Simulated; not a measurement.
## HfS2/HfS2 (1T bilayer): band edges against the vacuum level

Aim: where the band edges of HfS2/HfS2 (1T bilayer) lie below the vacuum, level by level.

Program: an electronic-structure code. Level of theory: density functionals and G0W0, plane waves, PAW, Coulomb interaction cut off across the vacuum. Results are calculated unless marked as measured.

This is a report of a sequence of runs, with most program output left out.

**1. The structure**

The cell holds 6 atoms: 2 Hf and 4 S. Cell: a = 3.564 Å, b = 3.564 Å, c = 40.200 Å, α = 90.0°, β = 90.0°, γ = 120.0°. Regions: layer 1 (HfS2), 3 atoms (1 Hf and 2 S); layer 2 (HfS2), 3 atoms (1 Hf and 2 S). Vacuum lies along c.

The structure was relaxed with PBEsol-D3(BJ). In the band run's own cell and settings the largest force is 0.08 eV/Å. The runs that relaxed it are not among those shown. Spin-orbit coupling is left out unless a step names it. The Coulomb interaction is cut off across the vacuum.

**2. PBEsol, 6×6×1 mesh**

The cheap functional maps the bands first; the places of the edges decide which points the dearer methods must see.

This step: DFT, PBEsol, plane waves, PAW; PAW set soft_1.

input.yaml

```yaml
crystal:
  lattice:
    - [3.5640158242, 0.0, 0.0]
    - [-1.7820079121, 3.0865282433, 0.0]
    - [0.0, 0.0, 40.2]
  atoms:
    - { symbol: Hf, position: [0.0, 0.0, 0.4303632353] }
    - { symbol: S, position: [0.3333333333, 0.6666666667, 0.4665628858] }
    - { symbol: S, position: [0.6666666667, 0.3333333333, 0.3941438441] }
    - { symbol: Hf, position: [0.0, 0.0, 0.5696367647] }
    - { symbol: S, position: [0.3333333333, 0.6666666667, 0.6058561559] }
    - { symbol: S, position: [0.6666666667, 0.3333333333, 0.5334371142] }
  periodic: [true, true, false]
kpoints:
  mp_grid: { grid: [6, 6, 1] }
  band_path:
    path:
      - [0, 0, 0]
      - [0.5, 0, 0]
      - [0.3333333333333, 0.3333333333333, 0]
      - [0, 0, 0]
    npoints: 10
hamiltonian:
  xc: pbesol
  pseudopotentials: { kind: paw, paw: { folder: soft_1 }, xc_functional: pbe }
scf:
  occupations: { method: fermi_dirac, width: 0.02 }
  n_extra_bands: 6
output:
  eigenvalues: true
  forces: true
  stress: true
  write_density: true
  write_potential: true
  elf: true
  volumetric_format: npy
```

On the command line:

```bash
$ dft run input.yaml --threads 8 --pin off --max-ram 17510MiB --backend cpu --events-out ev --progress --plain --runs-dir out
```

Run time: 4.7 s. Hardware: 8 threads of Arm Neoverse V1, shared host; peak memory 1.2 GiB; 34 s of CPU time.

Numbers from this step:

| Property | Result |
| --- | --- |
| filled bands | 38 |
| gap | 0.8998 eV |
| valence top at | Γ |
| conduction bottom at | M |
| least direct gap | 1.878 eV |
| cell height | 40.2 Å |
| thickness between outer atoms | 8.511 Å |
| ionisation potential (top face) | 6.196 eV |
| electron affinity (top face) | 5.296 eV |

The gap is indirect, with the least direct gap 0.98 eV higher.

The planar mean of the electrostatic potential energy by height above the sheet's middle:

height above the sheet's middle (Å), planar mean of the electrostatic potential energy (eV) and a bar from the least value:
```
     -7.5        0.0 ##############################
     -7.0        0.0 ##############################
     -6.5        0.0 ##############################
     -6.0       -0.2 ##############################
     -5.5       -0.8 ############################
     -5.0       -4.1 ######################
     -4.5      -10.7 #########
     -4.0      -12.7 #####
     -3.5      -12.7 #####
     -3.0      -15.0 
     -2.5      -14.8 
     -2.0      -12.6 #####
     -1.5      -12.6 #####
     -1.0       -9.8 ##########
     -0.5       -3.1 ########################
      0.0       -1.1 ############################
      0.5       -3.1 ########################
      1.0       -9.8 ##########
      1.5      -12.6 #####
      2.0      -12.6 #####
      2.5      -14.8 
      3.0      -15.0 
      3.5      -12.7 #####
      4.0      -12.7 #####
      4.5      -10.7 #########
      5.0       -4.1 ######################
      5.5       -0.8 ############################
      6.0       -0.2 ##############################
      6.5        0.0 ##############################
      7.0        0.0 ##############################
      7.5        0.0 ##############################
```

**3. HSE06, 6×6×1 mesh**

The screened hybrid is the usual rung above semilocal functionals: a quarter of exact exchange, cut off beyond a few ångström.

This step: DFT, HSE06, plane waves, PAW; PAW set soft_1.

input.yaml, as its differences from that of step 2:

```diff
@@ -17,12 +17,12 @@
     path:
-      - [0, 0, 0]
-      - [0.5, 0, 0]
-      - [0.3333333333333, 0.3333333333333, 0]
-      - [0, 0, 0]
-    npoints: 10
+      - [0.0, 0.0, 0.0]
+      - [0.5, 0.0, 0.0]
+      - [0.3333333333, 0.3333333333, 0.0]
+      - [0.3, 0.0, 0.0]
+    npoints: 1
 hamiltonian:
-  xc: pbesol
-  pseudopotentials: { kind: paw, paw: { folder: soft_1 }, xc_functional: pbe }
+  xc: hse06
+  pseudopotentials: { kind: paw, paw: { folder: soft_1 } }
 scf:
-  occupations: { method: fermi_dirac, width: 0.02 }
+  occupations: { method: fixed }
   n_extra_bands: 6
@@ -30,7 +30 @@
   eigenvalues: true
-  forces: true
-  stress: true
-  write_density: true
-  write_potential: true
-  elf: true
-  volumetric_format: npy
```

Wall time 91 s (8 threads); peak memory 7 GiB.

This step gave:

- gap: 1.807 eV
- valence top at: Γ
- conduction bottom at: M
- least direct gap: 2.880 eV
- cell height: 40.2 Å
- thickness between outer atoms: 8.511 Å
- ionisation potential (top face): 6.839 eV
- electron affinity (top face): 5.032 eV
- exact-exchange fraction: 0.25

The gap stands +0.91 eV against PBEsol.

**4. G0W0@PBEsol, 301 bands, 6×6×1 mesh**

G0W0 replaces the xc potential by the self-energy, built once from these orbitals. Only a window of levels is corrected, while the sums run over the empty bands that the input names. This step takes PAW set soft_1 files.

This step: G0W0 on PBEsol, plane waves, PAW; PAW set soft_1.

input.yaml, as its differences from that of step 3:

```diff
@@ -15,16 +15,12 @@
   mp_grid: { grid: [6, 6, 1] }
-  band_path:
-    path:
-      - [0.0, 0.0, 0.0]
-      - [0.5, 0.0, 0.0]
-      - [0.3333333333, 0.3333333333, 0.0]
-      - [0.3, 0.0, 0.0]
-    npoints: 1
 hamiltonian:
-  xc: hse06
-  pseudopotentials: { kind: paw, paw: { folder: soft_1 } }
+  xc: pbesol
+  pseudopotentials: { kind: paw, paw: { folder: soft_1 }, xc_functional: pbe }
 scf:
   occupations: { method: fixed }
-  n_extra_bands: 6
-output:
-  eigenvalues: true
+gw:
+  n_empty_bands: 263
+  ecut_chi: 41
+  qp_bands: [v2, c2]
+  qp_kpoints: band_edges
+  screening: { model: contour_deformation }
```

Wall time 65 s (8 threads); peak memory 3.2 GiB; 8 min of CPU time.

This step gave:

| Quantity | Value |
| --- | --- |
| bands summed | 301 |
| plane waves in the screening matrix | 239 |
| G0W0 gap on the mesh | 1.805 eV |
| k of the valence top | 0, 0, 0 |
| k of the conduction bottom | 0, -0.5, 0 |
| starting gap on the mesh | 0.8998 eV |
| least direct G0W0 gap on the computed points | 2.912 eV |

The gap on the mesh goes from 0.90 eV to 1.81 eV, a correction of +0.91 eV. Between the two edge states, bare exchange in place of the xc potential would open the gap by 6.52 eV, and correlation takes back 5.61 eV.

**5. G0W0@PBEsol, 690 bands, 6×6×1 mesh**

Bands and screening cutoff are moved together, since each hides the error of the other.

input.yaml, as its differences from that of step 4:

```diff
@@ -20,5 +20,6 @@
   occupations: { method: fixed }
+  convergence: { dr2_threshold: 1.0e-10 }
 gw:
-  n_empty_bands: 263
-  ecut_chi: 41
+  n_empty_bands: 652
+  ecut_chi: 75.0
   qp_bands: [v2, c2]
```

The job ended after 5.1 min (8 threads; peak memory 8.6 GiB).

Numbers from this step:

```
bands summed                                 : 690
plane waves in the screening matrix          : 711
G0W0 gap on the mesh                         : 1.886 eV
k of the valence top                         : 0, 0, 0
k of the conduction bottom                   : 0, -0.5, 0
starting gap on the mesh                     : 0.8998 eV
least direct G0W0 gap on the computed points : 2.953 eV
```

Against the run with 6×6×1 mesh, 263 empty bands, screening to 41 eV, PAW set soft_1 files, the gap moves by +0.08 eV.

**6. Edges on one scale**

Energies in eV below the vacuum level of the top face. Times are wall times on 8 threads of Arm Neoverse V1, shared host, good to a factor of about two.

```csv
level,mesh,ionisation potential,electron affinity,difference,time
PBEsol,6×6×1,6.20,5.30,0.90,4.7 s
HSE06,6×6×1,6.84,5.03,1.81,91 s
"G0W0@PBEsol, 301 bands",6×6×1,6.29,4.48,1.81,65 s
"G0W0@PBEsol, 690 bands",6×6×1,6.59,4.70,1.89,5.1 min
```

**7. Summary of results**

| Quantity | Value |
| --- | --- |
| PBEsol | IP 6.20 eV, EA 5.30 eV |
| HSE06 | IP 6.84 eV, EA 5.03 eV |
| G0W0@PBEsol, 690 bands (short of the band limit) | IP 6.59 eV, EA 4.70 eV |
| estimated G0W0 limit | IP 6.82 eV, EA 4.88 eV |
| known limits | not at the basis limit; coarse mesh for a sheet; no spin-orbit coupling |

**Reading.** From 301 to 690 bands the ionisation potential grows by +0.30 eV while the gap changes by +0.08 eV. A line in one over the bands estimates limits of 6.82 eV and 4.88 eV. Against PBEsol, G0W0 at that limit moves the valence edge by −0.63 eV and the conduction edge by +0.42 eV. Absolute G0W0 levels, the valence edge above all, usually converge more slowly with bands than the gap, and all values hold for this one mesh. The mesh in the plane is coarse for a sheet; gap and any exciton binding can still move on denser ones. The many-body steps are scalar-relativistic: spin-orbit coupling is not in them.

[Paths, hosts, dates, memory and timing lines, banners, echoed tables and standing remarks are left out of the program output.]

[Logs are printed without paths, hosts, clocks, repeated set-up lines and the standing remarks that a program may print on its own settings, such as how far it seeks lower states.]

[Runs of the session that timed out or met a known fault of the program may be left out.]

[Cells called generated may have been cut or substituted from an entry of the Crystallography Open Database or the Materials Project.]

[Hosts, paths, dates, database ids (printed as entryN), source tags and the programs' standing remarks are cut or masked in the printed files.]
